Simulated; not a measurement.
```json
{"subject": "Surface bands of Os(0001), 13 layers", "lattice_ang": [[2.74, 0.0, 0.0], [1.37, 2.3729, 0.0], [0.0, 0.0, 43.9588]], "atoms": [["Os", 0.0, 1.0, 0.2049], ["Os", 0.6667, 0.6667, 0.2527], ["Os", 1.0, 1.0, 0.3023], ["Os", 0.6667, 0.6667, 0.3524], ["Os", 0.0, 0.0, 0.4016], ["Os", 0.6667, 0.6667, 0.4508], ["Os", 0.0, 0.0, 0.5], ["Os", 0.6667, 0.6667, 0.5492], ["Os", 0.0, 0.0, 0.5984], ["Os", 0.6667, 0.6667, 0.6476], ["Os", 0.0, 0.0, 0.6977], ["Os", 0.6667, 0.6667, 0.7473], ["Os", 1.0, 1.0, 0.7951]], "method": "plane-wave DFT, PBE, built-in PAW (and 2 further levels or steps)", "program": "unnamed code", "settings_of_one_run": "cutoff 420 eV, 18×18×1 k-mesh, Fermi-Dirac occupations, smearing width 0.05 eV, surface Os(0001), 13 layers, PAW set soft 2", "cost": "5 runs, 22 min in all on 8 threads of Arm Neoverse V2, shared host (the runs of this entry)", "notes": "The program’s warnings: xc potential rough in thin density. The in-plane lattice is held at a typed value, so part of the relaxation answers the strain against the functional’s own lattice constant. Image-potential states are missing at this level, since the potential falls off too fast in the vacuum.", "results": {"work_function": "5.31 eV", "largest_split_over_2k_that_stays_linear_in_k": "0 eV Å", "surface_weighted_level_nearest_the_fermi_level_at_the_zone_centre": "0.195 eV", "surface_weighted_level_nearest_the_fermi_level_at_k": "0.963 eV"}}
```

[Logs are printed without paths, hosts, clocks, repeated set-up lines and the standing remarks that a program may print on its own settings, such as how far it seeks lower states.]

[Hosts, paths, dates, database ids (printed as entryN), source tags and the programs' standing remarks are cut or masked in the printed files.]

[Maps of the electrostatic potential energy from the program leave out the sawtooth potential of an applied field or a dipole correction, so their vacuum need not be flat; planar profiles and work functions include it.]
